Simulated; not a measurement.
# MoS2 monolayer (2H): vibrational entropy S against temperature, fitted and tested on a withheld row

System: MoS2 monolayer (2H), 1 Mo and 2 S in the cell. Cell as run: a = 3.140, b = 3.140, c = 30.000 Å, angles 90.0, 90.0, 120.0°, 3 atoms. From the study “MoS2 monolayer (2H): from the cell to its phonons”.

Method: DFT PBEsol, scalar-relativistic, plane waves, PAW. Settings shared by all rows: cutoff 420 eV, 12×12×1 k-mesh, 6×6×1 q-mesh, fixed occupations. Values taken over the cell's volume include its vacuum. The program's warnings: phonon interpolation lacks quadrupole term. Without the field, the optical modes at Γ span 286 to 472 cm⁻¹. In a sheet or slab the interpolated bending branch near Γ is rough, since the rotational sum rule isn't imposed. The starting cell was built on a prototype and not taken from a measurement. These are harmonic frequencies at zero temperature: anharmonic shifts, linewidths and thermal expansion are left out.

Harmonic thermodynamic functions per atom, from the density of states. Interpolated from a 6×6×1 q mesh.

The table, with one value held back:

```csv
temperature (K),vibrational entropy S (J/mol-atom/K)
0,0.00
100,4.73
200,13.50
300,21.26
400,27.51
500,32.63
600,?
700,40.62
800,43.85
900,46.72
1000,49.30
```

**Question.** What vibrational entropy S should the row at temperature = 600 K hold? Fit a suitable law to the other rows.

**Law.** At high temperature the harmonic entropy is S = 3R [ln(T/θ₀) + 1] + b/T², with kθ₀ the geometric mean of ħω, so S − 3R ln T is a straight line in 1/T² (3R = 24.943 J/(mol K), T in K). Only rows from 300 K up are used. In symbols, S − 3R ln T = c0 + c1 (10⁴/T²), with vibrational entropy S in J/mol-atom/K.

**Fit.** Least squares on 7 rows: the means are 0.0388556 for 10⁴/T² and -122.423 for S − 3R ln T; the sums about the means are Sxx = 0.00819644 and Sxy = 0.161808. So c1 = Sxy/Sxx = 19.7412 and c0 = -122.423 − c1 × 0.0388556 = -123.19.

```csv
temperature (K),10⁴/T²,S − 3R ln T,computed,fit,computed − fit
300,0.11111,-121.0117,21.26,21.275,-0.015
400,0.0625,-121.9375,27.51,27.491,0.019
500,0.04,-122.3835,32.63,32.613,0.017
700,0.020408,-122.7862,40.62,40.619,0.001
800,0.015625,-122.8869,43.85,43.855,-0.005
900,0.012346,-122.9549,46.72,46.729,-0.009
1000,0.01,-123.0029,49.30,49.310,-0.010
```

The intercept is 3R (1 − ln θ₀), so θ₀ = exp(1 − c0/3R) = 379 K, or 264 cm⁻¹.

**Prediction.** At temperature = 600 K, 10⁴/T² = 0.027778, the fit gives S − 3R ln T = -122.6416, so the law predicts 36.920 J/mol-atom/K. The computed value is 36.93 J/mol-atom/K, 0.010 above the prediction (under 0.1 % of it). The row lies between fitted rows, so this is an interpolation.

The run (DFPT phonons, PBEsol, MoS2, 3 atoms, k-mesh 12×12×1, cutoff 420 eV, q-mesh 6×6×1) took 4 min on 8 threads of Arm Neoverse V1, shared host.

[Logs are printed without paths, hosts, clocks, repeated set-up lines and the standing remarks that a program may print on its own settings, such as how far it seeks lower states.]

[Hosts, paths, dates, database ids (printed as entryN), source tags and the programs' standing remarks are cut or masked in the printed files.]
